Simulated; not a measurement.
# Photoemission of amorphous SiO, part 5 of 8

Aim: make a small model of amorphous SiO and see how disorder spreads its core levels and valence spectrum.

DFT, PBE, plane-wave PAW, scalar-relativistic; PAW set soft_1.

So far. Step 5 (Dynamics at 300 K): Beyond half the shortest lattice vector, 4.2 Å, g(r) counts periodic images.

### Step 6. Relaxing the atoms

The quenched cell is relaxed to a local minimum.

Contents of input.yaml:

```yaml
crystal:
  lattice:
    - [8.4942445963, 0.0, 0.0]
    - [0.0, 8.4942445963, 0.0]
    - [0.0, 0.0, 8.4942445963]
  atoms:
    - { symbol: Si, position: [0.8331609913, 0.6141579977, 0.7512239313] }
    - { symbol: Si, position: [-0.1057433955, 0.5462574456, 0.4234329789] }
    - { symbol: Si, position: [0.5821134537, 0.416506923, 1.1273358939] }
    - { symbol: Si, position: [0.4568278707, 1.2176095135, 0.6229746007] }
    - { symbol: Si, position: [0.3795793387, 0.6844379749, 1.1099846077] }
    - { symbol: Si, position: [0.32129687, 0.6643648653, 0.6175836761] }
    - { symbol: Si, position: [0.5899404745, 0.8840362125, 0.5672098863] }
    - { symbol: Si, position: [0.4704282491, 0.7090595846, 0.3801395739] }
    - { symbol: Si, position: [-0.1132441553, -0.0082127868, 1.0329418482] }
    - { symbol: Si, position: [-0.1507885997, 0.9803226228, 0.6647631614] }
    - { symbol: Si, position: [0.1639023623, 0.2262372814, 1.1297150932] }
    - { symbol: Si, position: [0.5932617543, 0.7124350436, -0.0926076961] }
    - { symbol: Si, position: [0.1651643021, 0.3521394969, 0.7694254179] }
    - { symbol: Si, position: [0.6148402441, 0.4832934676, 0.4014608212] }
    - { symbol: Si, position: [0.0073807409, 0.6705741331, 1.0867781772] }
    - { symbol: Si, position: [0.8787448049, 0.3267454872, 0.7279797653] }
    - { symbol: Si, position: [0.6683433058, 1.2223369066, 0.9376106137] }
    - { symbol: Si, position: [-0.0390387867, 0.7613656658, 0.569123236] }
    - { symbol: O, position: [-0.3039517118, 0.0492228029, 1.0309974591] }
    - { symbol: O, position: [0.2670187041, 0.5267200901, 0.7446254394] }
    - { symbol: O, position: [0.8838333485, -0.1771053974, 0.1181494859] }
    - { symbol: O, position: [0.5290891168, 1.3478046099, 0.5119452582] }
    - { symbol: O, position: [0.212571498, 0.2716719887, 0.946269518] }
    - { symbol: O, position: [0.4633938839, 0.7591454502, 0.7314164089] }
    - { symbol: O, position: [0.5490774442, 1.1843868016, 0.7932767336] }
    - { symbol: O, position: [0.9279939302, 0.9747573712, 0.8481428997] }
    - { symbol: O, position: [1.0152884918, 0.0978472607, 0.1246408811] }
    - { symbol: O, position: [0.2701142095, 0.2433728999, 0.6461384704] }
    - { symbol: O, position: [0.8587441983, 0.1688321666, 0.6014609729] }
    - { symbol: O, position: [-0.3361646059, 0.5563046697, 1.0020443171] }
    - { symbol: O, position: [0.191839581, 0.7361915483, 0.0919769632] }
    - { symbol: O, position: [0.4805907736, 1.0524260659, 0.5358445209] }
    - { symbol: O, position: [0.1598729031, 0.7663156329, 0.5885739179] }
    - { symbol: O, position: [-0.0438948505, 0.5938809844, 0.9147464005] }
    - { symbol: O, position: [-0.0245742215, 0.5358442719, 0.2353532652] }
    - { symbol: O, position: [0.3905966528, 0.4877353277, 0.11862814] }
kpoints:
  mp_grid: { grid: [2, 2, 2] }
scf:
  occupations: { method: fermi_dirac, width: 0.03 }
  n_extra_bands: 26
hamiltonian:
  xc: pbe
  pseudopotentials: { kind: paw, paw: { folder: soft_1 } }
output:
  forces: true
relax:
  f_tol: 0.05
  max_steps: 60
```

On the command line:

```sh
$ dft run input.yaml --threads 8 --pin off --max-ram 23552MiB --backend cpu --events-out ev --progress --plain --runs-dir out
```

Numbers of over 12 decimals in the logs are rounded to 6 here.

The log of the run:

```text
[...]
Crystal: 36 atoms, lattice volume = 612.878 Å³
Basis set: ecut = 420 eV, 11981 PW (Γ), exchange–correlation on 120×120×120 points (8 copies of the dense FFT grid, shifted against one another)
Bands: 116, of which v1, the nominal top of the filled ones, is band 90 counted from 1 (89 counted from 0)
Symmetry: 1 space group operations
[...]
k-points: 8
[...]
SCF iter   1: F=—  HF=-21685.192799 eV  |F-HF|=—  |Δ(HF+E_count)|=         —  Δρ=7.08e-2  dr2=5.53e1  ethr=3.10e-3  ⟨swp⟩=8.1  Hψ=5190  notcnv=0  defer=66
[...]
SCF iter  10: F=-21671.878662 eV  HF=-21671.878661 eV  |F-HF|=9.11e-7  |Δ(HF+E_count)|=   4.21e-5  Δρ=3.81e-5  dr2=1.02e-5  ethr=3.47e-8  ⟨swp⟩=4.1  Hψ=2983  notcnv=0
SCF 1 converged in 10 iterations: F = -21671.878662 eV  dr2 = 1.02e-5
[...]
relax step   1: F+E_penalty+E_count = -21671.87866164 eV  Δ(F+E_penalty+E_count) = +0.000e0 eV  max|allowed force component| = 2.678e0 eV/Å  Δτ_max = 0.0000 Å  (10 SCF iters, dr2 threshold 6.25e-5 eV, accepted)
[...]
SCF iter   6: F=-21672.850167 eV  HF=-21672.850147 eV  |F-HF|=1.99e-5  |Δ(HF+E_count)|=   7.69e-5  Δρ=8.30e-5  dr2=4.59e-5  ethr=5.56e-8  ⟨swp⟩=3.0  Hψ=3876  notcnv=0
SCF 2 converged in 6 iterations: F = -21672.850167 eV  dr2 = 4.59e-5
[...]
relax step   2: F+E_penalty+E_count = -21672.85016709 eV  Δ(F+E_penalty+E_count) = -9.715e-1 eV  max|allowed force component| = 1.507e0 eV/Å  Δτ_max = 0.1809 Å  (6 SCF iters, dr2 threshold 1.00e-4 eV, accepted)
SCF iter   1: F=—  HF=-21673.353177 eV  |F-HF|=—  |Δ(HF+E_count)|=         —  Δρ=9.05e-3  dr2=4.54e-1  ethr=2.01e-3  ⟨swp⟩=4.8  Hψ=2741  notcnv=0  defer=61
[...]
SCF iter   6: F=-21673.262543 eV  HF=-21673.262543 eV  |F-HF|=7.07e-8  |Δ(HF+E_count)|=   5.59e-5  Δρ=7.76e-5  dr2=4.16e-5  ethr=5.56e-8  ⟨swp⟩=3.0  Hψ=3807  notcnv=0
SCF 3 converged in 6 iterations: F = -21673.262543 eV  dr2 = 4.16e-5
relax step   3: F+E_penalty+E_count = -21673.26254276 eV  Δ(F+E_penalty+E_count) = -4.124e-1 eV  max|allowed force component| = 6.470e-1 eV/Å  Δτ_max = 0.1529 Å  (6 SCF iters, dr2 threshold 1.00e-4 eV, accepted)
[... from here on, the SCF cycles and remarks between the steps are left out ...]
relax step   4: F+E_penalty+E_count = -21673.42014854 eV  Δ(F+E_penalty+E_count) = -1.576e-1 eV  max|allowed force component| = 3.961e-1 eV/Å  Δτ_max = 0.2000 Å  (6 SCF iters, dr2 threshold 7.72e-5 eV, accepted)
relax step   5: F+E_penalty+E_count = -21673.47605998 eV  Δ(F+E_penalty+E_count) = -5.591e-2 eV  max|allowed force component| = 2.526e-1 eV/Å  Δτ_max = 0.0852 Å  (6 SCF iters, dr2 threshold 2.89e-5 eV, accepted)
relax step   6: F+E_penalty+E_count = -21673.50236443 eV  Δ(F+E_penalty+E_count) = -2.630e-2 eV  max|allowed force component| = 3.530e-1 eV/Å  Δτ_max = 0.2000 Å  (7 SCF iters, dr2 threshold 2.39e-5 eV, accepted)
relax step   7: F+E_penalty+E_count = -21673.54223186 eV  Δ(F+E_penalty+E_count) = -3.987e-2 eV  max|allowed force component| = 1.456e-1 eV/Å  Δτ_max = 0.0868 Å  (6 SCF iters, dr2 threshold 5.07e-5 eV, accepted)
relax step   8: F+E_penalty+E_count = -21673.57449188 eV  Δ(F+E_penalty+E_count) = -3.226e-2 eV  max|allowed force component| = 1.838e-1 eV/Å  Δτ_max = 0.2000 Å  (9 SCF iters, dr2 threshold 3.61e-6 eV, accepted)
relax step   9: F+E_penalty+E_count = -21673.57573821 eV  Δ(F+E_penalty+E_count) = -1.246e-3 eV  max|allowed force component| = 5.202e-1 eV/Å  Δτ_max = 0.2000 Å  (8 SCF iters, dr2 threshold 5.75e-6 eV, accepted)
relax step  10: F+E_penalty+E_count = -21673.60958265 eV  Δ(F+E_penalty+E_count) = -3.384e-2 eV  max|allowed force component| = 8.391e-2 eV/Å  Δτ_max = 0.0988 Å  (6 SCF iters, dr2 threshold 1.00e-4 eV, accepted)
relax step  11: F+E_penalty+E_count = -21673.48144358 eV  Δ(F+E_penalty+E_count) = +1.281e-1 eV  max|allowed force component| = 3.965e-1 eV/Å  Δτ_max = 0.2000 Å  (10 SCF iters, rejected (line search))
relax step  12: F+E_penalty+E_count = -21673.61987553 eV  Δ(F+E_penalty+E_count) = -1.029e-2 eV  max|allowed force component| = 1.742e-1 eV/Å  Δτ_max = 0.0960 Å  (10 SCF iters, accepted)
relax step  13: F+E_penalty+E_count = -21673.62277703 eV  Δ(F+E_penalty+E_count) = -2.901e-3 eV  max|allowed force component| = 1.254e-1 eV/Å  Δτ_max = 0.0266 Å  (9 SCF iters, accepted)
relax step  14: F+E_penalty+E_count = -21673.61035612 eV  Δ(F+E_penalty+E_count) = +1.242e-2 eV  max|allowed force component| = 3.261e-1 eV/Å  Δτ_max = 0.0606 Å  (6 SCF iters, dr2 threshold 8.15e-6 eV, rejected (line search))
SCF iter   1: F=—  HF=-21673.632783 eV  |F-HF|=—  |Δ(HF+E_count)|=         —  Δρ=2.79e-3  dr2=3.58e-2  ethr=1.82e-4  ⟨swp⟩=5.0  Hψ=2121  notcnv=0  defer=139
[...]
SCF iter   9: F=-21673.626791 eV  HF=-21673.626791 eV  |F-HF|=9.21e-9  |Δ(HF+E_count)|=   2.87e-9  Δρ=1.43e-6  dr2=1.47e-8  ethr=5.56e-11  ⟨swp⟩=3.0  Hψ=3759  notcnv=0
SCF 15 converged in 9 iterations: F = -21673.626791 eV  dr2 = 1.47e-8
relax step  15: F+E_penalty+E_count = -21673.62679070 eV  Δ(F+E_penalty+E_count) = -4.014e-3 eV  max|allowed force component| = 4.059e-2 eV/Å  Δτ_max = 0.0239 Å  (9 SCF iters, accepted)
SCF converged after 9 iterations
Free energy (F): -21673.626791 eV
[...]
Internal energy: -21673.626119 eV  (E = F + TS)
E sigma→0 (E₀):  -21673.626455 eV
Entropy (-TS):   -0.000671 eV (-0.019 meV/atom)
Fermi energy:    4.564041 eV
[...]
--- Forces (eV/Å), atoms counted from 1 ---
  atom   1  Si    -0.03834648     0.00119268     0.02577110
  atom   2  Si     0.01196456    -0.00881440    -0.04058539
  atom   3  Si    -0.01150091    -0.00356629    -0.00712238
  atom   4  Si     0.00575822    -0.00300123     0.00555600
  atom   5  Si     0.00433213     0.00497627    -0.01258425
  atom   6  Si    -0.00562495    -0.01490569     0.00440758
  atom   7  Si    -0.00152384     0.00334885    -0.01186356
  atom   8  Si    -0.00327436    -0.01025735     0.02398812
  atom   9  Si    -0.01496670     0.02628173    -0.01255365
  atom  10  Si     0.01466619     0.01429483    -0.00872120
  atom  11  Si    -0.00806100     0.00990336    -0.00747480
  atom  12  Si     0.00283079    -0.02244957    -0.00517365
  atom  13  Si    -0.00688002     0.00934642    -0.00429209
  atom  14  Si    -0.01391859    -0.00586104    -0.00483518
  atom  15  Si    -0.00230269     0.00811079    -0.01842569
  atom  16  Si     0.00979577    -0.02739341     0.00218643
  atom  17  Si     0.00265450     0.00679662     0.01138585
  atom  18  Si     0.02036962     0.02395278    -0.01469295
  atom  19  O      0.01016810     0.00033102    -0.00296505
  atom  20  O      0.00918184     0.01514888     0.01349917
  atom  21  O     -0.01603976    -0.00483478     0.00660825
  atom  22  O      0.00242937    -0.01089475     0.00023074
  atom  23  O     -0.00707238    -0.00878331    -0.00025750
  atom  24  O     -0.00489191     0.01123036    -0.00472250
  atom  25  O     -0.01033594    -0.02784652    -0.00957791
  atom  26  O     -0.00904780     0.00825960     0.00496300
  atom  27  O      0.02930895    -0.01627720    -0.00163622
  atom  28  O      0.00391501     0.00396045     0.00162822
  atom  29  O     -0.02157377    -0.01014137     0.01042773
  atom  30  O      0.03874834     0.03236938    -0.01400630
  atom  31  O      0.00999358     0.00571031     0.00180348
  atom  32  O      0.00665241     0.00596195    -0.00079462
  atom  33  O     -0.00126207     0.00530248     0.00903853
  atom  34  O     -0.00202435    -0.00178386     0.01766212
  atom  35  O      0.00396275    -0.01999797     0.03348625
  atom  36  O     -0.00806477     0.00036030     0.00967971
  max |Σ_I F_I| component: 3.74e-5 eV/Å
--- Relaxed structure (15 steps of the walk, 13 accepted, 0 SCFs on fresh bases) ---
  F+E_penalty+E_count = -21673.62679070 eV   max|allowed force component| = 4.059e-2 eV/Å
  atoms:
    - { symbol: Si, position: [0.832223, 0.612670, 0.763591] }
    - { symbol: Si, position: [-0.095688, 0.525256, 0.419515] }
    - { symbol: Si, position: [0.583928, 0.414988, 1.132925] }
    - { symbol: Si, position: [0.455539, 1.212177, 0.631556] }
    - { symbol: Si, position: [0.375077, 0.675772, 1.124006] }
    - { symbol: Si, position: [0.302939, 0.677066, 0.614328] }
    - { symbol: Si, position: [0.559596, 0.880053, 0.580366] }
    - { symbol: Si, position: [0.469783, 0.692809, 0.391301] }
    - { symbol: Si, position: [-0.105118, -0.00599757, 1.019312] }
    - { symbol: Si, position: [-0.169911, 0.971769, 0.653174] }
    - { symbol: Si, position: [0.205407, 0.193534, 1.099710] }
    - { symbol: Si, position: [0.610221, 0.711328, -0.051488] }
    - { symbol: Si, position: [0.159718, 0.354701, 0.757411] }
    - { symbol: Si, position: [0.628709, 0.467106, 0.404380] }
    - { symbol: Si, position: [0.00402183, 0.663090, 1.088316] }
    - { symbol: Si, position: [0.878155, 0.321596, 0.723355] }
    - { symbol: Si, position: [0.677237, 1.239075, 0.931412] }
    - { symbol: Si, position: [-0.043041, 0.757654, 0.551998] }
    - { symbol: O, position: [-0.279015, 0.076659, 1.037309] }
    - { symbol: O, position: [0.245062, 0.529261, 0.724779] }
    - { symbol: O, position: [0.897942, -0.175528, 0.111324] }
    - { symbol: O, position: [0.550499, 1.353434, 0.543126] }
    - { symbol: O, position: [0.199148, 0.301127, 0.938528] }
    - { symbol: O, position: [0.442744, 0.780666, 0.716431] }
    - { symbol: O, position: [0.530540, 1.192151, 0.809621] }
    - { symbol: O, position: [0.919082, 0.968728, 0.830132] }
    - { symbol: O, position: [1.031522, 0.102629, 0.096559] }
    - { symbol: O, position: [0.265581, 0.239785, 0.641370] }
    - { symbol: O, position: [0.839692, 0.162811, 0.604519] }
    - { symbol: O, position: [-0.316594, 0.576566, 1.072104] }
    - { symbol: O, position: [0.190533, 0.718530, 0.088415] }
    - { symbol: O, position: [0.474883, 1.048673, 0.533743] }
    - { symbol: O, position: [0.149537, 0.788563, 0.581362] }
    - { symbol: O, position: [-0.035644, 0.593048, 0.912651] }
    - { symbol: O, position: [-0.025338, 0.536621, 0.230164] }
    - { symbol: O, position: [0.398638, 0.480654, 0.104002] }
```

It took 53 s on 8 threads of Arm Neoverse V2, shared host; peak memory 2.7 GiB; 6.7 min of CPU time.

Step by step:

| step | energy less that of the first step (eV) | largest force component (eV/Å) |
| --- | --- | --- |
| 1 | 0.0000 | 2.6775 |
| 2 | -0.9715 | 1.5065 |
| 3 | -1.3839 | 0.6470 |
| 4 | -1.5415 | 0.3961 |
| 5 | -1.5974 | 0.2526 |
| 6 | -1.6237 | 0.3530 |
| 7 | -1.6636 | 0.1456 |
| 8 | -1.6958 | 0.1838 |
| 9 | -1.6971 | 0.5202 |
| 10 | -1.7309 | 0.0839 |
| 11 | -1.6028 | 0.3965 |
| 12 | -1.7412 | 0.1742 |
| 13 | -1.7441 | 0.1254 |
| 14 | -1.7317 | 0.3261 |
| 15 | -1.7481 | 0.0406 |

Relaxation steps 11, 14 were tried and not accepted.

The atoms that moved most (Å):

| atom | dx | dy | dz | length |
| --- | --- | --- | --- | --- |
| O30 | 0.166 | 0.172 | 0.595 | 0.641 |
| Si11 | 0.353 | -0.278 | -0.255 | 0.516 |
| Si12 | 0.144 | -0.009 | 0.349 | 0.378 |
| O22 | 0.182 | 0.048 | 0.265 | 0.325 |
| O19 | 0.212 | 0.233 | 0.054 | 0.319 |
| O24 | -0.175 | 0.183 | -0.127 | 0.284 |
| Si7 | -0.258 | -0.034 | 0.112 | 0.283 |
| O23 | -0.114 | 0.250 | -0.066 | 0.283 |

This step gave:

* free energy: -21673.6268 eV
* energy at zero smearing: -21673.6265 eV
* smearing term TS: 6.71e-4 eV
* Fermi energy: 4.564 eV
* gap by band count: 0.3296 eV

The relaxation ends 49 meV an atom lower, with a largest force component of 0.041 eV/Å.

(Continued in part 6 of 8.)

[Logs are printed without paths, hosts, clocks, repeated set-up lines and the standing remarks that a program may print on its own settings, such as how far it seeks lower states.]

[Hosts, paths, dates, database ids (printed as entryN), source tags and the programs' standing remarks are cut or masked in the printed files.]

[Maps of the electrostatic potential energy from the program leave out the sawtooth potential of an applied field or a dipole correction, so their vacuum need not be flat; work functions include it.]
